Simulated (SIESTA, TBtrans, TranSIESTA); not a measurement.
# Green-function transport: 3 layers of V in Fe(100), on the host's in-plane sites, part 3 of 4

Aim: the magnetoresistance of 3 layers of V in Fe(100), on the host's in-plane sites. The current runs along the third cell vector; the first and last atoms are layers of the leads.

SIESTA 5.4.2, TranSIESTA 5.4.2 and TBtrans 5.4.2; LDA, numerical atomic orbitals (SZP), PseudoDojo norm-conserving files converted to PSML; Green functions with half-infinite leads (the session's first sound run).

So far. Step 2 (The electrode): SIESTA lists orbital radii in bohr. The longest on the lead's atoms, 6.52 bohr, is 3.45 Å, so two such orbitals overlap up to 6.90 Å; the nearest atoms of layers two apart are 10.11 Å apart. The projectors of the pseudopotentials let the Hamiltonian reach a little farther than the overlap. Step 3 (Self-consistent junction, 0 V, case parallel): The open region is not held to a fixed charge; it ends 2.8e-4 electron over neutrality, which is small.

## Step 4: T(E) at 0 V, case parallel

This step: LDA, numerical atomic orbitals (SZP), PseudoDojo norm-conserving files converted to PSML; open system by non-equilibrium Green functions (TBtrans 5.4.2).

T(E) comes from the Green function of the saved Hamiltonian with both leads attached, energy by energy.

Input file TBT.fdf:

```
TS.Voltage 0 eV
%block TBT.k
  18 0 0 0.0
  0 18 0 0.0
  0 0 1 0.0
%endblock TBT.k
%block TBT.Contour.line
  from -1.02 eV to 1.02 eV
  delta 0.04 eV
  method mid-rule
%endblock TBT.Contour.line
TBT.T.Bulk true
TBT.DOS.Gf true
TBT.T.Eig 0
TBT.Elecs.Eta 0.0001 eV
%include DEV.fdf
```

Started as:

```console
$ OMP_NUM_THREADS=1 mpirun -n 4 tbtrans TBT.fdf > parallel.tbt0.out
```

The log of the run:

```text
[set-up: chosen lines alone; mixer, timer, moment and ruler lines and repeats of a warning are left out throughout]
                           *  WELCOME TO TBtrans  *
reinit: Reading from file TBT.fdf
reinit: System Label: DEV
tbt: Number of transport k-points = 164
tbt: Electronic temperature (reference)             =  300.0000 K
tbt: No applied bias
tbt:           >> Electrodes <<
tbt: >> Left
tbt:   Chemical shift                               =    0.000000 eV
tbt:   Electronic temperature                       =  300.000000 K
tbt:   Electrode self-energy imaginary Eta          =  0.1000E-03 eV
tbt: >> Right
tbt:   Chemical shift                               =    0.000000 eV
tbt:   Electronic temperature                       =  300.000000 K
tbt:   Electrode self-energy imaginary Eta          =  0.1000E-03 eV
ts:              >> TBtrans contour <<
 Left principal cell is perfect!
 Right principal cell is perfect!
Region (8): [A]-device
  [ 7 -- 14 ]
  [ 1 -- 6 ]
  [ 7 -- 10 ]
  [ 15 -- 20 ]
  [ 11 -- 14 ]
Region (3): [TRI] device region
tbt: [memory] sum of electrode and sparse: 6.411 MB
tbt: Estimated file size of DEV.TBT_UP.nc: 8.401 MB
[...]
Currents (ensure entire Fermi function window):
Left -> Right, V [V] / I [A]:  0.00000     V /  0.00000     A
Left -> Right, V [V] / P [W]:  0.00000     V /  0.00000     W
[...]
tbt: Estimated file size of DEV.TBT_DN.nc: 8.401 MB
[...]
Currents (ensure entire Fermi function window):
Left -> Right, V [V] / I [A]:  0.00000     V /  0.00000     A
Left -> Right, V [V] / P [W]:  0.00000     V /  0.00000     W
```

The job ended after 2.9 min (4 MPI ranks of Arm Neoverse V2, shared host; peak memory 0.27 GiB).

Numbers from this step:

```yaml
transmission_of_spin_up: 0.5438
transmission_of_spin_down: 0.3451
open_channels_spin_up: 2.071
open_channels_spin_down: 0.7093
conductance: 0.4475 G₀
conductance_per_area: 4.33e14 S/m²
```

Each spin. Table of transmission by energy, zero at the Fermi level:

| energy (eV) | up | down |
| --- | --- | --- |
| -1.000 | 0.495 | 1.19 |
| -0.960 | 0.539 | 1.18 |
| -0.920 | 0.378 | 1.19 |
| -0.880 | 0.403 | 1.16 |
| -0.800 | 0.328 | 1.03 |
| -0.720 | 0.448 | 0.876 |
| -0.640 | 0.531 | 0.811 |
| -0.600 | 0.579 | 0.702 |
| -0.520 | 0.547 | 0.655 |
| -0.440 | 0.659 | 0.514 |
| -0.400 | 0.699 | 0.511 |
| -0.360 | 0.637 | 0.472 |
| -0.320 | 0.652 | 0.393 |
| -0.240 | 0.660 | 0.310 |
| -0.200 | 0.727 | 0.304 |
| -0.160 | 0.697 | 0.324 |
| -0.120 | 0.639 | 0.340 |
| -0.040 | 0.575 | 0.351 |
| 0.000 | 0.544 | 0.345 |
| 0.040 | 0.499 | 0.356 |
| 0.120 | 0.445 | 0.414 |
| 0.160 | 0.397 | 0.440 |
| 0.240 | 0.335 | 0.513 |
| 0.320 | 0.295 | 0.591 |
| 0.360 | 0.281 | 0.644 |
| 0.440 | 0.208 | 0.708 |
| 0.520 | 0.206 | 0.716 |
| 0.600 | 0.232 | 0.788 |
| 0.640 | 0.248 | 0.812 |
| 0.720 | 0.265 | 0.919 |
| 0.800 | 0.248 | 1.08 |
| 0.880 | 0.331 | 1.15 |
| 0.920 | 0.288 | 1.20 |
| 1.000 | 0.350 | 1.24 |

At the mean Fermi level; k in fractions of b1, b2. Transmission by k, spin up, the first 40 of 164 rows:

| k1 | k2 | weight | t |
| --- | --- | --- | --- |
| -0.4444 | 0 | 0.006173 | 1.511 |
| -0.3889 | 0 | 0.006173 | 1.18 |
| -0.3333 | 0 | 0.006173 | 1.148 |
| -0.2778 | 0 | 0.006173 | 0.9105 |
| -0.2222 | 0 | 0.006173 | 0.4465 |
| -0.1667 | 0 | 0.006173 | 0.1656 |
| -0.1111 | 0 | 0.006173 | 0.08058 |
| -0.05556 | 0 | 0.006173 | 0.08646 |
| 0 | 0 | 0.003086 | 0.08668 |
| 0.5 | 0 | 0.003086 | 1.82 |
| -0.4444 | 0.05556 | 0.006173 | 1.652 |
| -0.3889 | 0.05556 | 0.006173 | 1.721 |
| -0.3333 | 0.05556 | 0.006173 | 1.361 |
| -0.2778 | 0.05556 | 0.006173 | 0.9442 |
| -0.2222 | 0.05556 | 0.006173 | 0.5544 |
| -0.1667 | 0.05556 | 0.006173 | 0.1759 |
| -0.1111 | 0.05556 | 0.006173 | 0.07369 |
| -0.05556 | 0.05556 | 0.006173 | 0.08054 |
| 0 | 0.05556 | 0.006173 | 0.08646 |
| 0.05556 | 0.05556 | 0.006173 | 0.08054 |
| 0.1111 | 0.05556 | 0.006173 | 0.07369 |
| 0.1667 | 0.05556 | 0.006173 | 0.1759 |
| 0.2222 | 0.05556 | 0.006173 | 0.5544 |
| 0.2778 | 0.05556 | 0.006173 | 0.9442 |
| 0.3333 | 0.05556 | 0.006173 | 1.361 |
| 0.3889 | 0.05556 | 0.006173 | 1.721 |
| 0.4444 | 0.05556 | 0.006173 | 1.652 |
| 0.5 | 0.05556 | 0.006173 | 4.80e-7 |
| -0.4444 | 0.1111 | 0.006173 | 0.6838 |
| -0.3889 | 0.1111 | 0.006173 | 1.212 |
| -0.3333 | 0.1111 | 0.006173 | 1.178 |
| -0.2778 | 0.1111 | 0.006173 | 0.4807 |
| -0.2222 | 0.1111 | 0.006173 | 0.8787 |
| -0.1667 | 0.1111 | 0.006173 | 0.2922 |
| -0.1111 | 0.1111 | 0.006173 | 0.09677 |
| -0.05556 | 0.1111 | 0.006173 | 0.07369 |
| 0 | 0.1111 | 0.006173 | 0.08058 |
| 0.05556 | 0.1111 | 0.006173 | 0.07369 |
| 0.1111 | 0.1111 | 0.006173 | 0.09677 |
| 0.1667 | 0.1111 | 0.006173 | 0.2922 |

Mulliken DOS an atom, spin up over height of the atomic layer and energy from the Fermi level.

Values in states/eV, 22 rows by 8 columns, each cell a mean:
```
0.16 0.32 0.70 0.73 0.71 0.31 0.16 0.18
0.17 0.38 0.99 1.06 0.99 0.38 0.17 0.19
0.16 0.32 0.55 0.49 0.55 0.31 0.15 0.18
0.14 0.26 0.44 0.38 0.44 0.25 0.13 0.17
0.15 0.35 0.80 1.05 0.81 0.35 0.15 0.18
0.15 0.30 0.56 0.89 0.56 0.30 0.15 0.20
0.17 0.27 0.39 0.57 0.40 0.27 0.17 0.26
0.21 0.31 0.50 0.56 0.51 0.32 0.21 0.37
0.28 0.30 0.38 0.42 0.38 0.30 0.28 0.54
0.45 0.46 0.57 0.67 0.59 0.48 0.48 0.89
0.53 0.49 0.45 0.50 0.45 0.49 0.53 0.86
0.61 0.59 0.46 0.46 0.46 0.58 0.59 0.87
0.76 0.89 0.55 0.51 0.54 0.86 0.72 0.92
0.96 1.49 0.85 0.75 0.84 1.45 0.93 1.02
0.89 0.94 0.60 0.63 0.59 0.91 0.83 0.78
1.00 1.42 0.90 0.79 0.90 1.40 0.97 0.83
1.12 1.21 0.58 0.62 0.58 1.19 1.09 0.89
1.24 1.16 0.54 0.66 0.53 1.20 1.26 1.09
1.64 1.13 0.49 0.61 0.48 1.07 1.59 1.75
2.09 1.32 0.65 0.90 0.64 1.28 2.05 1.98
2.17 1.25 0.46 0.64 0.45 1.26 2.21 2.13
2.16 1.32 0.50 0.84 0.51 1.36 2.17 2.30
```
Columns: height of the atomic layer (Å) from 9.20 to 19.9 (not evenly spaced); rows upwards: energy from the Fermi level (eV) from -1 to 1.

At the mean Fermi level; k in fractions of b1, b2. Transmission by k, spin down, the first 40 of 164 rows:

| k1 | k2 | weight | t |
| --- | --- | --- | --- |
| -0.4444 | 0 | 0.006173 | 1.22 |
| -0.3889 | 0 | 0.006173 | 0.872 |
| -0.3333 | 0 | 0.006173 | 0.9549 |
| -0.2778 | 0 | 0.006173 | 1.077 |
| -0.2222 | 0 | 0.006173 | 0.7463 |
| -0.1667 | 0 | 0.006173 | 0.507 |
| -0.1111 | 0 | 0.006173 | 0.4775 |
| -0.05556 | 0 | 0.006173 | 0.4596 |
| 0 | 0 | 0.003086 | 1.768 |
| 0.5 | 0 | 0.003086 | 2.752 |
| -0.4444 | 0.05556 | 0.006173 | 1.18e-5 |
| -0.3889 | 0.05556 | 0.006173 | 0.4375 |
| -0.3333 | 0.05556 | 0.006173 | 0.8768 |
| -0.2778 | 0.05556 | 0.006173 | 0.9448 |
| -0.2222 | 0.05556 | 0.006173 | 0.8151 |
| -0.1667 | 0.05556 | 0.006173 | 0.3738 |
| -0.1111 | 0.05556 | 0.006173 | 0.324 |
| -0.05556 | 0.05556 | 0.006173 | 0.3967 |
| 0 | 0.05556 | 0.006173 | 0.4596 |
| 0.05556 | 0.05556 | 0.006173 | 0.3967 |
| 0.1111 | 0.05556 | 0.006173 | 0.324 |
| 0.1667 | 0.05556 | 0.006173 | 0.3738 |
| 0.2222 | 0.05556 | 0.006173 | 0.8151 |
| 0.2778 | 0.05556 | 0.006173 | 0.9448 |
| 0.3333 | 0.05556 | 0.006173 | 0.8768 |
| 0.3889 | 0.05556 | 0.006173 | 0.4375 |
| 0.4444 | 0.05556 | 0.006173 | 1.18e-5 |
| 0.5 | 0.05556 | 0.006173 | 0.2074 |
| -0.4444 | 0.1111 | 0.006173 | 4.36e-9 |
| -0.3889 | 0.1111 | 0.006173 | 5.88e-10 |
| -0.3333 | 0.1111 | 0.006173 | 0.5665 |
| -0.2778 | 0.1111 | 0.006173 | 0.8438 |
| -0.2222 | 0.1111 | 0.006173 | 0.935 |
| -0.1667 | 0.1111 | 0.006173 | 0.7035 |
| -0.1111 | 0.1111 | 0.006173 | 0.1834 |
| -0.05556 | 0.1111 | 0.006173 | 0.324 |
| 0 | 0.1111 | 0.006173 | 0.4775 |
| 0.05556 | 0.1111 | 0.006173 | 0.324 |
| 0.1111 | 0.1111 | 0.006173 | 0.1834 |
| 0.1667 | 0.1111 | 0.006173 | 0.7035 |

Mulliken DOS an atom, spin down over height of the atomic layer and energy from the Fermi level.

Ten even steps from '0' (0.14 states/eV) to '9' (1.30 states/eV), each cell a mean:
```
99555998
87444787
65333565
44222444
22111233
21111121
11121111
00010011
00010000
00121000
00000000
00000000
00111001
01222101
02222201
13333311
35444533
57555756
58555766
68545867
69656877
78555877
```
Columns: height of the atomic layer (Å) from 9.20 to 19.9 (not evenly spaced); rows upwards: energy from the Fermi level (eV) from -1 to 1.

Each spin. Table of open channels of the lead by energy, zero at the Fermi level:

| energy (eV) | up | down |
| --- | --- | --- |
| -1.000 | 2.53 | 2.52 |
| -0.920 | 2.66 | 2.41 |
| -0.880 | 2.40 | 2.52 |
| -0.800 | 2.61 | 2.39 |
| -0.720 | 2.70 | 1.99 |
| -0.640 | 2.48 | 1.85 |
| -0.600 | 2.45 | 1.67 |
| -0.520 | 2.39 | 1.34 |
| -0.440 | 2.30 | 1.09 |
| -0.360 | 2.15 | 0.919 |
| -0.320 | 2.21 | 0.882 |
| -0.240 | 2.17 | 0.882 |
| -0.160 | 2.16 | 0.808 |
| -0.120 | 2.16 | 0.783 |
| -0.040 | 2.12 | 0.758 |
| 0.000 | 2.07 | 0.709 |
| 0.040 | 2.01 | 0.734 |
| 0.120 | 1.87 | 0.869 |
| 0.160 | 1.84 | 0.814 |
| 0.240 | 1.59 | 0.814 |
| 0.320 | 1.35 | 0.940 |
| 0.360 | 1.26 | 1.02 |
| 0.440 | 1.18 | 1.11 |
| 0.520 | 1.10 | 1.16 |
| 0.600 | 1.11 | 1.41 |
| 0.640 | 1.11 | 1.48 |
| 0.720 | 1.11 | 1.85 |
| 0.800 | 1.14 | 2.10 |
| 0.880 | 1.17 | 2.24 |
| 0.920 | 1.17 | 2.43 |
| 1.000 | 1.19 | 2.58 |

Each spin; device region. Density of states against energy, zero at the Fermi level; read off at these points; values in states/eV:

| energy (eV) | up | down |
| --- | --- | --- |
| -1.000 | 10.2 | 7.82 |
| -0.960 | 12.3 | 7.61 |
| -0.920 | 10.7 | 7.63 |
| -0.800 | 11.5 | 7.44 |
| -0.720 | 8.65 | 6.42 |
| -0.600 | 7.42 | 6.16 |
| -0.520 | 7.23 | 4.86 |
| -0.440 | 8.40 | 4.50 |
| -0.320 | 5.75 | 3.59 |
| -0.240 | 7.22 | 3.09 |
| -0.200 | 11.1 | 2.40 |
| -0.160 | 5.63 | 2.06 |
| -0.040 | 4.56 | 1.39 |
| 0.000 | 4.76 | 1.38 |
| 0.040 | 4.16 | 1.37 |
| 0.160 | 4.08 | 2.50 |
| 0.240 | 2.99 | 1.74 |
| 0.320 | 3.62 | 2.01 |
| 0.440 | 2.84 | 2.53 |
| 0.520 | 2.94 | 2.67 |
| 0.600 | 5.96 | 3.32 |
| 0.720 | 2.28 | 5.11 |
| 0.800 | 2.55 | 6.03 |
| 0.880 | 6.18 | 6.78 |
| 0.920 | 2.73 | 7.94 |
| 1.000 | 3.87 | 8.72 |

The conductance is 0.447 G0. By hand: With G0 = 2e²/h = 77.48 µS, G = 0.447 × 77.48 µS = 34.7 µS, a resistance of 28.8 kΩ a cell. Per area that is a resistance of 0.00231 Ω µm².

## Step 5: The second electrode, moments turned, case antiparallel

This step: LDA, numerical atomic orbitals (SZP), PseudoDojo norm-conserving files converted to PSML; periodic bulk run (SIESTA 5.4.2).

System of this step: principal layer of the right lead, moments turned. The cell holds 6 atoms: 6 Fe. Its edges and angles: a = 2.830 Å, b = 2.830 Å, c = 8.490 Å, α = 90.0°, β = 90.0°, γ = 90.0°. The structure's axis is c.

With opposed moments the two leads differ, so the upper one needs an electrode run of its own, started with the moments turned.

Input file ELECR.fdf:

```
SystemLabel ELECR
NumberOfAtoms 6
NumberOfSpecies 2
%block ChemicalSpeciesLabel
  1 26 Fe
  2 23 V
%endblock ChemicalSpeciesLabel
LatticeConstant 1.0 Ang
%block LatticeVectors
  2.830000 0.000000 0.000000
  0.000000 2.830000 0.000000
  0.000000 0.000000 8.490000
%endblock LatticeVectors
AtomicCoordinatesFormat Ang
%block AtomicCoordinatesAndAtomicSpecies
  0.000000 0.000000 0.707500 1
  1.415000 1.415000 2.122500 1
  0.000000 0.000000 3.537500 1
  1.415000 1.415000 4.952500 1
  0.000000 0.000000 6.367500 1
  1.415000 1.415000 7.782500 1
%endblock AtomicCoordinatesAndAtomicSpecies
%block DM.InitSpin
  1 -2.50
  2 -2.50
  3 -2.50
  4 -2.50
  5 -2.50
  6 -2.50
%endblock DM.InitSpin
XC.Functional LDA
XC.Authors PW92
PAO.BasisSize SZP
PAO.EnergyShift 0.01 Ry
PAO.SplitNorm 0.15
Mesh.Cutoff 300 Ry
ElectronicTemperature 300 K
Spin polarized
MaxSCFIterations 200
SCF.MustConverge true
SCF.DM.Tolerance 0.0001
SCF.H.Tolerance 0.001 eV
SCF.Mixer.Method Pulay
SCF.Mixer.Weight 0.05
SCF.Mixer.History 10
WriteMullikenPop 1
%block kgrid.MonkhorstPack
  10 0 0 0.0
  0 10 0 0.0
  0 0 12 0.0
%endblock kgrid.MonkhorstPack
Diag.ParallelOverK true
TS.HS.Save true
TS.DE.Save true
```

Started as:

```console
$ OMP_NUM_THREADS=1 mpirun -n 4 siesta ELECR.fdf > antiparallel.lead2.out
```

The log of the run:

```text
[set-up: chosen lines alone; mixer, timer, moment and ruler lines and repeats of a warning are left out throughout]
                           *  WELCOME TO SIESTA  *
reinit: Reading from file ELECR.fdf
reinit: System Label: ELECR
Semicore shell(s) with  8 electrons included in the valence for Fe
Semicore shell(s) with  8 electrons included in the valence for V
# WARNING: This information might be incomplete!
siesta: System type = bulk
initatomlists: Number of atoms, orbitals, and projectors:      6    78   108
redata: Spin configuration                          = collinear
redata: Mesh Cutoff                                 =   300.0000 Ry
redata: Max. number of SCF Iter                     =      200
Total number of electrons:    96.000000
siesta: k-grid: Number of k-points = 660
Attempting to read DM from file... Failed...
InitMesh: MESH = 30 x 30 x 90 = 81000
InitMesh: Mesh cutoff (required, used) =   300.000   310.579 Ry
[...]
iscf     Eharris(eV)        E_KS(eV)     FreeEng(eV)     dDmax    Ef(eV) dHmax(eV)
   scf:    1   -20403.514075   -20433.630675   -20433.642012  0.892405 -2.418924  6.952719
   scf:    2   -20435.652995   -20434.656675   -20434.668027  0.015292 -2.642607  6.241725
   scf:    3   -20440.371730   -20438.886925   -20438.900231  0.115408 -4.571103  0.361122
   scf:    4   -20438.927331   -20438.915650   -20438.928371  0.007325 -4.439585  0.199176
   scf:    5   -20438.946109   -20438.930366   -20438.942606  0.013278 -4.361759  0.208582
   scf:    6   -20438.936054   -20438.933354   -20438.945715  0.002438 -4.385398  0.171719
   scf:    7   -20438.940498   -20438.937546   -20438.949920  0.003462 -4.421662  0.020630
   scf:    8   -20438.937553   -20438.937560   -20438.949941  0.000289 -4.426211  0.008990
   scf:    9   -20438.937831   -20438.937685   -20438.950037  0.000843 -4.423076  0.003821
   scf:   10   -20438.937702   -20438.937693   -20438.950042  0.000087 -4.422820  0.003314
   scf:   11   -20438.937730   -20438.937710   -20438.950053  0.000272 -4.422299  0.002231
   scf:   12   -20438.937717   -20438.937714   -20438.950054  0.000153 -4.421032  0.001796
   scf:   13   -20438.937712   -20438.937713   -20438.950054  0.000025 -4.421538  0.000241
SCF Convergence by DM+H criterion
max |DM_out - DM_in|         :     0.0000253800
max |H_out - H_in|      (eV) :     0.0002409636
SCF cycle converged after 13 iterations
[...]
siesta: E_KS(eV) =           -20438.9377
[...]
Max    0.000000    constrained
[...]
siesta: Final energy (eV):
siesta:  Band Struct. =   -3452.007362
siesta:       Kinetic =    9452.624999
siesta:       Hartree =    5035.449173
siesta:         Edftu =       0.000000
siesta:       Eso     =       0.000000
siesta:    Ext. field =       0.000000
siesta:         Exch. =   -2654.343790
siesta:         Corr. =    -221.745310
siesta:     Bulk bias =       0.000000
siesta:   Exch.-corr. =   -2876.089101
siesta:  Ion-electron =  -20070.289880
siesta:       Ion-ion =  -11980.632904
siesta:       Ekinion =       0.000000
siesta: D3 dispersion =       0.000000
siesta:         Total =  -20438.937713
siesta:         Fermi =      -4.421538
[...]
WARNING: BASIS_ENTHALPY and BASIS_HARRIS_ENTHALPY files are deprecated. They will be removed in future releases.
[...]
Mulliken Atomic Populations:
Atom #   charge [q] valence [e]      Sz [e]  Species
     1    -0.000000   16.000000   -2.108322  Fe
     2    -0.000000   16.000000   -2.108322  Fe
     3    -0.000000   16.000000   -2.108322  Fe
     4     0.000000   16.000000   -2.108322  Fe
     5     0.000000   16.000000   -2.108322  Fe
     6     0.000000   16.000000   -2.108322  Fe
-------------------------------------------
 Total    -0.000000              -12.649932
[...]
Job completed
Job completed
```

The job ended after 26 s (4 MPI ranks; peak memory 0.72 GiB).

Numbers from this step:

```yaml
orbitals: 78
```

Mulliken moment by atom:

| atom | Mulliken moment (μB) |
| --- | --- |
| Fe1 | -2.11 |
| Fe2 | -2.11 |
| Fe3 | -2.11 |
| Fe4 | -2.11 |
| Fe5 | -2.11 |
| Fe6 | -2.11 |

(Continued in part 4 of 4.)

[Logs are printed without paths, hosts, clocks, repeated set-up lines and the standing remarks that a program may print on its own settings, such as how far it seeks lower states.]

[Hosts, paths, dates, database ids (printed as entryN), source tags and the programs' standing remarks are cut or masked in the printed files.]

[The hand estimate by Mott's formula is printed only where it lies within 25 % of the full integral.]
